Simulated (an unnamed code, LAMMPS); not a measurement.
# A frame of amorphous polythiophene (as short chains C22S5H16) from 500 K (86 atoms): where an added charge goes, part 2 of 4

Does an extra electron or hole in a frame of amorphous polythiophene (as short chains C22S5H16) from 500 K (86 atoms) stay spread out, or do the atoms trap it?

unnamed code; Kohn-Sham DFT, PBE+D4, PAW (set soft_2), plane waves.

The cell: 44 C, 10 S and 32 H. The network of contacts between molecules at the start is that of the classical potential that made the cell. Only the Γ point is sampled, in a cell whose shortest periodic width is 11 Å.

So far. Step 2 (Single point at the start): The r.m.s. force at the start is 1.2 eV/Å. Step 3 (Relaxation): The relaxation converged after 17 steps, 5.62 eV below its start, with a largest force component of 0.041 eV/Å.

**4. Single point at the relaxed geometry**

The electronic structure is read at the final geometry, in a run of its own.

Input file input.yaml:

```yaml
crystal:
  lattice:
    - [10.82419, 0.0, 0.0]
    - [0.0, 10.82419, 0.0]
    - [0.0, 0.0, 10.82419]
  atoms:
    - { symbol: C, position: [0.4346, 0.79412, 0.25415] }
    - { symbol: C, position: [0.35367, 0.71791, 0.17231] }
    - { symbol: C, position: [0.30939, 0.60007, 0.19214] }
    - { symbol: C, position: [0.23382, 0.55526, 0.09539] }
    - { symbol: C, position: [0.21959, 0.63891, 0.99951] }
    - { symbol: S, position: [0.30169, 0.77355, 0.03144] }
    [... 74 atom lines left out ...]
    - { symbol: H, position: [0.49633, 0.05443, 0.80756] }
    - { symbol: H, position: [0.19869, 0.90111, 0.51119] }
    - { symbol: H, position: [0.10472, 0.09709, 0.40178] }
    - { symbol: H, position: [0.20704, 0.33576, 0.34528] }
    - { symbol: H, position: [0.13663, 0.37478, 0.48855] }
    - { symbol: H, position: [0.29727, 0.39881, 0.4666] }
kpoints:
  mp_grid: { grid: [1, 1, 1] }
hamiltonian:
  xc: pbe
  dispersion: d4
scf:
  occupations: { method: fermi_dirac, width: 0.05 }
output:
  forces: true
  stress: true
  populations: true
  dos:
    method: { smearing: { sigma: 0.1 } }
    de: 0.1
    projected: { site_lists: { C: [C], H: [H], S: [S] } }
  eigenvalues: true
  write_density: true
  write_potential: true
  volumetric_format: npy
```

Command:

```bash
$ dft run input.yaml --threads 4 --pin off --max-ram 8192MiB --backend cpu --events-out ev --progress --plain --runs-dir out
```

Numbers of over 12 decimals in the logs are rounded to 6 here.

Output:

```text
[...]
Crystal: 86 atoms, lattice volume = 1268.196 Å³
Basis set: ecut = 420 eV, 24837 PW (Γ), exchange–correlation on 150×150×150 points (8 copies of the dense FFT grid, shifted against one another)
Bands: 220, of which v1, the nominal top of the filled ones, is band 134 counted from 1 (133 counted from 0)
Symmetry: 1 space group operations
[...]
k-points: 1
[...]
SCF iter   1: F=—  HF=-20573.514567 eV  |F-HF|=—  |Δ(HF+E_count)|=         —  Δρ=5.99e-3  dr2=9.71e-1  ethr=1.77e-3  ⟨swp⟩=6.0  Hψ=1026  notcnv=0  defer=34
[...]
SCF iter  10: F=-20573.285050 eV  HF=-20573.285050 eV  |F-HF|=1.85e-8  |Δ(HF+E_count)|=   1.13e-7  Δρ=1.21e-6  dr2=3.64e-8  ethr=3.73e-11  ⟨swp⟩=20.0  Hψ=2089  notcnv=0
SCF 1 converged in 10 iterations: F = -20573.285050 eV  dr2 = 3.64e-8
[...]
WARN: The input density's exchange-correlation potential varies sharply where the density is thin. Do not read a vacuum level from v_tot or v_xc, or from such a field of the output density. On a cell that repeats whose density bears no net charge and no dipole along the vacuum's axis use v_es (v_loc + v_h of the components); [...]
SCF converged after 10 iterations
Free energy (F): -20573.285050 eV
[...]
Internal energy: -20573.285049 eV  (E = F + TS)
E sigma→0 (E₀):  -20573.285049 eV
Entropy (-TS):   -0.000001 eV (-0.000 meV/atom)
Fermi energy:    1.810368 eV
[...]
--- Forces (eV/Å), atoms counted from 1 ---
  atom   1  C     -0.00490870     0.00001289    -0.00635179
  atom   2  C      0.00100421    -0.01134853     0.00634173
  atom   3  C     -0.00487250     0.01362636     0.00431318
  atom   4  C      0.00773551     0.00735383    -0.02041487
  atom   5  C      0.00974757     0.01723839     0.01215487
  atom   6  S     -0.02455029    -0.03895923     0.00087542
  atom   7  C      0.00437835     0.00949686     0.01238196
  atom   8  C     -0.00008785    -0.00510368     0.00076876
  atom   9  C      0.00234865     0.00528725    -0.00180144
  atom  10  C     -0.00442407     0.00193170    -0.00183633
  atom  11  S     -0.00368771    -0.00488376    -0.00360846
  atom  12  C      0.00062680     0.00096975     0.00641675
  atom  13  C     -0.00096948    -0.00137854    -0.00618840
  atom  14  C      0.00179728     0.00348968     0.00218668
[...]
atom  85  H     -0.00603666     0.00308173     0.00556948
  atom  86  H      0.00374945     0.00273760    -0.00064085
  max |Σ_I F_I| component: 4.15e-5 eV/Å
--- Stress (GPa, compression-positive) ---
       -0.391344       0.003883       0.017030
        0.003883      -0.362384      -0.017371
        0.017030      -0.017371      -0.390186
  P = ⅓ Tr σ = -0.3813 GPa (-3.813 kbar)
--- Band table (eV) ---
[...]
--- Löwdin populations: 86 sites ---
  site symbol       q [e]
     0      C      4.4593
     1      C      4.0914
     2      C      4.1682
[...]
85      H      0.8015
  spilling = 0.012855 (of n_electrons = 268.000000)
```

Run time: 14 s. Hardware: 4 threads of Intel Xeon at 2.80GHz (Skylake/Cascade Lake), shared host; peak memory 1.2 GiB; 45 s of CPU time.

The program notes that the exchange-correlation potential is rough where the density is thin.

The run gave:

```yaml
free_energy: -20573.2850 eV
free_energy_per_atom: -239.2242 eV/atom
scf_cycles: 10
pressure: -0.3813 GPa
r_m_s_force_component: 0.00888 eV/Å
longest_force: 0.04606 eV/Å
fermi_energy: 1.81 eV
spacing_of_highest_filled_and_lowest_empty_level: 1.592 eV
spilling_of_the_projection: 0.01286
```

Löwdin charges by element and coordination (they lack the spilled electrons, 0.040 e an atom on average):

| element | coordination | atoms | mean charge (e) | spread | least | most |
| --- | --- | --- | --- | --- | --- | --- |
| C | all | 44 | -0.160 | 0.0987 | -0.459 | -0.0834 |
| C | 3 | 40 | -0.130 | 0.0316 | -0.173 | -0.0834 |
| C | 4 | 4 | -0.457 | 0.0014 | -0.459 | -0.456 |
| H | all | 32 | 0.205 | 0.0045 | 0.197 | 0.215 |
| S | all | 10 | 0.393 | 0.0096 | 0.375 | 0.408 |

States in the cell by windows of 1 eV, zero at the Fermi level; the larger projections on atomic orbitals stand beside the total:

```
from (eV)  to (eV)  total   C p   S p  H s  C s
      -14      -13    7.4   2.4   0.2  0.8  3.0
      -13      -12    4.5   1.7   0.1  0.6  2.1
      -12      -11    8.0   4.5   0.1  0.6  2.1
      -11      -10    8.4   4.3   0.4  1.1  2.2
      -10       -9   27.6  14.1   3.4  3.7  3.5
       -9       -8    7.5   4.6   0.9  1.0  0.8
       -8       -7   13.0   9.2   0.8  2.0  0.5
       -7       -6   40.6  28.5   3.8  6.2  0.9
       -6       -5   34.7  23.4   5.9  4.4  0.2
       -5       -4   20.4   6.9  10.5  1.5  0.3
       -4       -3    9.3   7.7   1.4  0.2  0.0
       -3       -2   22.6  12.2  10.0  0.2  0.0
       -2       -1    4.1   3.6   0.4  0.1  0.0
       -1        0    3.9   3.7   0.1  0.1  0.0
        0        1    3.1   2.3   0.7  0.0  0.0
        1        2    6.0   4.5   1.0  0.1  0.0
        2        3   19.7   7.9   4.7  1.8  1.5
        3        4   29.0  11.0   4.8  2.6  2.5
        4        5   32.5  12.5   2.3  3.2  2.1
```

Between -20 and -14 eV lie 56 more states.

The levels nearest the highest filled one (over half full), pooled over k-points and spins:

```csv
level less the highest filled one (eV),occupation
-1.42,2
-1.35,2
-0.685,2
-0.580,2
-0.0254,2
0,2
1.59,0
1.84,0
2.26,0
2.34,0
2.84,0
2.97,0
```

Electrostatic potential energy in the ab plane at fractional z = 0.202, with atoms of C and H and S within 0.2 Å of it. With pseudopotentials it is smooth inside the atoms' cores, unlike the true potential.

Ten even steps from '_' (-43 eV) to '@' (6 eV), each cell a mean:
```
**@@@@@@@@@@@@@@@@@@@@@@@@@@@@@@@@@@@@@@@@@@@@@@@@%%==......
%%@@@@@@@@@@@@@@@@@@@@@@@@@@@@@@@@@@@@@@@@@@@@@@@@@@##++==++
%%@@@@@@@@@@@@@@@@@@@@@@@@@@%%##%%@@@@@@@@@@@@@@@@@@@@##****
##@@@@@@@@@@@@@@@@@@@@@@%%##==__++@@@@@@@@@@@@@@@@@@@@**--==
++##%%@@@@@@@@@@@@@@%%##++==****%%@@@@@@@@@@@@@@@@@@@@%%**++
__++%%@@@@@@@@@@@@##====++++##@@@@@@@@@@@@@@@@@@@@@@@@@@##--
==**%%@@@@@@@@@@%%==____++%%@@@@@@@@@@@@@@@@@@@@@@@@@@@@%%++
--%%@@@@@@@@@@@@%%++::--##@@@@@@@@@@@@@@@@@@@@@@@@@@@@@@%%--
==%%@@@@@@@@@@%%--..::##@@@@@@@@@@@@@@@@@@@@@@@@@@@@@@@@%%==
@@@@@@@@@@@@@@##______**@@@@@@@@@@@@@@@@@@@@@@@@@@@@@@@@@@@@
@@@@@@@@@@@@@@%%++::==%%@@@@@@@@@@@@@@@@@@@@@@@@@@@@@@@@@@@@
@@@@@@@@@@@@@@@@@@%%@@@@@@@@@@@@%%####%%%%@@@@@@@@@@@@@@@@@@
@@@@@@@@@@@@@@@@@@@@@@@@@@@@@@%%--__..**%%@@@@@@@@@@@@@@@@@@
@@@@@@@@@@@@@@@@@@@@@@@@@@@@@@##..____++%%@@@@@@@@@@@@@@@@@@
@@@@@@@@@@@@@@@@@@@@@@@@@@@@@@##==::==%%@@@@@@@@@@@@@@@@@@@@
@@@@@@@@@@@@@@@@@@@@@@@@@@@@%%--__..##@@@@@@@@@@@@@@@@@@@@@@
@@@@@@@@@@@@@@@@@@@@@@@@%%##**..____**@@@@@@@@@@@@@@@@@@@@@@
@@@@@@@@@@@@@@@@@@@@@@@@**::--++==**%%@@@@@@@@@@@@@@@@@@%%@@
@@@@@@@@@@@@@@@@@@@@%%##++--==##%%@@@@@@@@@@@@@@@@@@@@@@@@@@
@@@@@@@@@@@@@@@@@@%%==__..++%%@@@@@@@@@@@@@@@@@@@@@@@@@@@@@@
@@@@@@@@@@@@@@@@@@##::____==%%@@@@@@@@@@@@@@@@@@@@@@@@@@@@@@
@@@@@@@@@@@@@@@@%%%%**--==##@@@@@@@@@@@@@@@@@@@@@@@@%%%%##%%
##@@@@@@@@@@@@@@@@@@@@@@@@@@@@@@@@@@@@@@@@@@@@@@@@%%**::::==
++@@@@@@@@@@@@@@@@@@@@@@@@@@@@@@@@@@@@@@@@@@@@@@@@%%--..::..
```
Columns run along a (10.8 Å; values clipped at the 3rd and 97th percentile), rows up along b (10.8 Å). Atoms in or near the plane, at fractional coordinates: C at (0.31, 0.60), C at (0.58, 0.44), C at (0.55, 0.32), C at (0.39, 0.15), H at (0.51, 0.84), S at (0.93, 0.00), H at (0.99, 0.66).

Valence density in the ab plane at fractional z = 0.202, with atoms of C and H and S within 0.2 Å of it. It is the smooth field of the valence electrons, not physical close to the nuclei.

Ten even steps from '_' (0.0 e/Å³) to '@' (2.0 e/Å³), each cell a mean:
```
--..______________________________________________::==++==++
::________________________________________________..::==++==
::________________________....::..__________________..--====
--..__________________..::--**##--__________________..--++**
**--....__________..::--++++**==::__________________..::++%%
##==::..________..::++####++--..______________________..--##
**==::__________::++##%%++::..__________________________::++
##::__________..--##%%**::..____________________________::**
--..__________::++%%%%==..______________________________..--
____________..--##@@##--..__________________________________
____________..::==**++::____________________________________
________________......________..::----::....________________
______________________________::++%%##++::..________________
______________________________--##@@%%++::..________________
____________________________..--%%@@**::..__________________
__________________________..::++@@@@==..____________________
________________________..--**%%@@##--..____________________
______________________..==**####++--::________________....__
____________________::==####++--....________________________
________________..::++%%@@##--..____________________________
________________..==##@@%%++::______________________________
______________..::--==++==::________________________........
::____________............________________________..--======
==..__________..__________________________________::++==::++
```
Columns run along a (10.8 Å), rows up along b (10.8 Å). Atoms in or near the plane, at fractional coordinates: C at (0.31, 0.60), C at (0.58, 0.44), C at (0.55, 0.32), C at (0.39, 0.15), H at (0.51, 0.84), S at (0.93, 0.00), H at (0.99, 0.66).

Filled and empty levels are parted by 1.59 eV (at Γ alone); a semilocal functional tends to put such gaps too low. It is the spacing of short capped chains, not of the long polymer. In a disordered cell it changes from sample to sample, and tail or defect levels can set it. Mean Löwdin charges: C -0.16, H +0.20, S +0.39 e (they miss 1.3 % of the electrons, so they add up to more than the cell's charge). The largest share in the top eV of filled states is C p (92 % of the projected weight), and in the lowest eV of empty states C p (77 % of the projected weight).

**5. An extra electron, atoms held**

The electron count changes by one with the atoms held: a vertical process, on a uniform background, with spin and a narrow Fermi–Dirac smearing. Its energy against the neutral cell hangs on the program's zero of potential.

input.yaml, the sections that differ from step 4:

```yaml
crystal:
  lattice:
    - [10.82419, 0.0, 0.0]
    - [0.0, 10.82419, 0.0]
    - [0.0, 0.0, 10.82419]
  atoms:
    [... the 86 atom lines of step 4 ...]
total_charge: -1
scf:
  occupations: { method: fermi_dirac, width: 0.01 }
  lower_state_search: "off"
magnetization:
  spin_polarized: true
  initial_magnetization: 1
# kpoints, hamiltonian, output: as in step 4
```

Output:

```text
[...]
Crystal: 86 atoms, lattice volume = 1268.196 Å³
Basis set: ecut = 420 eV, 24837 PW (Γ), exchange–correlation on 150×150×150 points (8 copies of the dense FFT grid, shifted against one another)
Bands: 221, of which v1, the nominal top of the filled ones, is band 135 counted from 1 (134 counted from 0)
Symmetry: 1 space group operations
[...]
k-points: 1
[...]
Starting moments: Σ|m| = 1 μB on 86 of 86 sites
[...]
SCF iter   1: F=—  HF=-20620.494448 eV  |F-HF|=—  |Δ(HF+E_count)|=         —  Δρ=4.88e-2 (↑4.82e-2 ↓4.88e-2)  dr2=1.63e2  dr2_m=2.03e-2  M=1.000 μB ∫|m|=1.017 μB  β_m=1.00  ethr=3.10e-3  ⟨swp⟩=6.0  Hψ=2048  notcnv=0  defer=52
[...]
spin=Collinear: Resta preconditioning applied to the charge; magnetization (m = ρ↑ − ρ↓) channel mixes plain (no charge-response kernel on spin).
SCF iter   2: F=—  HF=-20585.099940 eV  |F-HF|=—  |Δ(HF+E_count)|=         —  Δρ=2.87e-2 (↑2.87e-2 ↓2.87e-2)  dr2=4.36e1  dr2_m=2.99e-3  M=0.974 μB ∫|m|=1.064 μB  β_m=0.30  ethr=3.10e-3  ⟨swp⟩=3.0  Hψ=801  notcnv=0  defer=162
[...]
SCF iter   8: F=—  HF=-20570.746899 eV  |F-HF|=—  |Δ(HF+E_count)|=   3.69e-3  Δρ=2.26e-4 (↑2.26e-4 ↓2.25e-4)  dr2=1.10e-3  dr2_m=3.91e-4  M=0.979 μB ∫|m|=1.132 μB  β_m=0.30  ethr=2.15e-6  ⟨swp⟩=2.0  Hψ=432  notcnv=0  defer=162
[...]
spin-set hold released at iteration 8 (site moments contracting): the magnetisation degrees of freedom join the quasi-Newton model from the next iteration; the mixer history was flushed
SCF iter   9: F=—  HF=-20570.747201 eV  |F-HF|=—  |Δ(HF+E_count)|=   3.02e-4  Δρ=1.75e-4 (↑1.75e-4 ↓1.70e-4)  dr2=5.48e-4  dr2_m=2.59e-4  M=0.980 μB ∫|m|=1.141 μB  β_m=0.65  ethr=4.09e-7  ⟨swp⟩=3.0  Hψ=489  notcnv=0  defer=162
SCF iter  10: F=—  HF=-20570.747748 eV  |F-HF|=—  |Δ(HF+E_count)|=   5.47e-4  Δρ=5.92e-5 (↑5.92e-5 ↓5.81e-5)  dr2=1.12e-4  dr2_m=2.83e-5  M=0.984 μB ∫|m|=1.172 μB  β_m=0.68  ethr=2.04e-7  ⟨swp⟩=2.0  Hψ=560  notcnv=0  defer=162
[...]
SCF iter  16: F=-20570.746606 eV  HF=-20570.746606 eV  |F-HF|=1.97e-9  |Δ(HF+E_count)|=   8.41e-9  Δρ=3.94e-7 (↑3.94e-7 ↓3.23e-7)  dr2=4.09e-9  dr2_m=9.00e-10  M=0.986 μB ∫|m|=1.195 μB  β_m=0.78  ethr=3.36e-11  ⟨swp⟩=6.5  Hψ=2263  notcnv=0
SCF iter  17: F=-20570.746606 eV  HF=-20570.746606 eV  |F-HF|=1.01e-9  |Δ(HF+E_count)|=  9.31e-10  Δρ=1.67e-7 (↑1.56e-7 ↓1.67e-7)  dr2=1.33e-9  dr2_m=1.52e-10  M=0.986 μB ∫|m|=1.195 μB  ethr=1.52e-12  ⟨swp⟩=5.0  Hψ=2012  notcnv=0
SCF 1 converged in 17 iterations: F = -20570.746606 eV  dr2 = 1.33e-9
[...]
SCF converged after 17 iterations
Magnetization: 0.9856 μB (134.9928 up, 134.0072 down)
Absolute magnetization: 1.1947 μB (∫|ρ↑−ρ↓|, with the PAW one-centre terms)
[...]
Per-site moments (μB) at R_I (Å): [(-0.000248101, 0.452644), (0.012921, 0.569004), (-0.00198709, 0.449099), (0.00719227, 0.449230), (-0.00145785, 0.571671), [...]
Free energy (F): -20570.746606 eV
[...]
Internal energy: -20570.745753 eV  (E = F + TS)
E sigma→0 (E₀):  -20570.746179 eV
Entropy (-TS):   -0.000853 eV (-0.010 meV/atom)
Fermi energy:    2.705488 eV
[...]
Σ components = -20570.746606   (vs F -20570.746606, Δ=0.00e0)
--- Forces (eV/Å), atoms counted from 1 ---
  atom   1  C     -0.04376311    -0.03519857    -0.01906821
  atom   2  C      0.05756242    -0.06325664     0.13092074
  atom   3  C      0.01198934     0.06067677    -0.01216387
  atom   4  C      0.00235305    -0.08446216     0.07135473
[...]
atom  86  H      0.00259437     0.00035828    -0.00839537
  max |Σ_I F_I| component: 7.68e-6 eV/Å
--- Stress (GPa, compression-positive) ---
       -0.498133       0.034921       0.149276
        0.034921      -0.237020       0.055223
        0.149275       0.055222      -0.367973
  P = ⅓ Tr σ = -0.3677 GPa (-3.677 kbar)
--- Band table (eV) ---
[...]
--- Löwdin populations: 86 sites ---
  site symbol       q [e]    m [muB]
     0      C      4.4622    -0.0014
     1      C      4.1089     0.0326
     2      C      4.1750    -0.0097
[...]
85      H      0.8033     0.0001
  spilling = 0.012838 (of n_electrons = 269.000000)
```

Run time: 32 s. Hardware: 4 threads; peak memory 1.9 GiB.

An extra electron, atoms held: the energy stands 2.54 eV above that of the reference, with a moment of 0.99 μB.

The levels nearest the highest filled one (over half full), pooled over k-points and spins:

| level less the highest filled one (eV) | occupation |
| --- | --- |
| -1.56 | 1 |
| -1.56 | 1 |
| -1.49 | 1 |
| 0 | 0.993 |
| 0.0985 | 0.007 |
| 0.249 | 0 |
| 0.34 | 0 |
| 0.642 | 0 |

Spin density in the ab plane at fractional z = 0.202, with atoms of C and H and S within 0.2 Å of it.

Values in units of 1e-2 e/Å³, 13 rows by 16 columns, each cell a mean:
```
 0.1  0.0  0.0  0.0  0.0  0.0  0.0  0.0  0.0  0.0  0.0  0.0  0.0  0.1  0.1  0.0
 0.1  0.0  0.0  0.0  0.0  0.0  0.0  0.0  0.1  0.0  0.0  0.0  0.0  0.0  0.3  0.1
 0.0  0.0  0.0  0.0  0.2  0.4  0.0  0.0  0.0  0.0  0.0  0.0  0.0  0.1  0.5  0.1
 0.0  0.0  0.0  0.0  0.7  1.7  0.4  0.2  0.0  0.0  0.0  0.0  0.0  0.0  0.0  0.0
 0.0  0.0  0.0  0.0 -0.3 -0.1  0.2  0.1  0.0  0.0  0.0  0.0  0.0  0.0  0.0  0.0
 0.0  0.0  0.1  0.1 -0.2 -0.3 -0.1  0.0  0.0  0.0  0.0  0.1  0.1  0.0  0.0  0.0
 0.0  0.0  0.1  0.0  0.0  0.0  0.0  0.0 -0.2 -0.2  0.1  0.5  0.2  0.0  0.0  0.0
 0.0  0.0  0.0  0.0  0.0  0.0  0.0  0.1 -0.1 -0.5 -0.2  0.3  0.1  0.0  0.0  0.0
 0.0  0.0  0.0  0.0  0.0  0.0  0.0  0.4  0.9  2.0  0.2  0.0  0.0  0.0  0.0  0.0
 0.0  0.0  0.0  0.0  0.0  0.1 -0.1 -0.1  0.3  1.3  0.1  0.0  0.0  0.0  0.0  0.0
 0.0  0.0  0.0  0.0  0.0  0.7  0.8  0.0  0.0  0.0  0.0  0.0  0.0  0.0  0.0  0.0
 0.1  0.0  0.0  0.0  0.0  0.1  0.9  0.4  0.1  0.0  0.0  0.0  0.0  0.0  0.0  0.0
 0.3  0.1  0.0  0.0  0.0  0.0  0.1  0.1  0.0  0.0  0.0  0.0  0.0  0.2  0.3  0.3
```
Columns run along a (10.8 Å), rows up along b (10.8 Å). Atoms in or near the plane, at fractional coordinates: C at (0.31, 0.60), C at (0.58, 0.44), C at (0.55, 0.32), C at (0.39, 0.15), H at (0.51, 0.84), S at (0.93, 0.00), H at (0.99, 0.66).

(Continued in part 3 of 4.)

[Logs are printed without paths, hosts, clocks, repeated set-up lines and the standing remarks that a program may print on its own settings, such as how far it seeks lower states.]

[Hosts, paths, dates, database ids (printed as entryN), source tags and the programs' standing remarks are cut or masked in the printed files.]
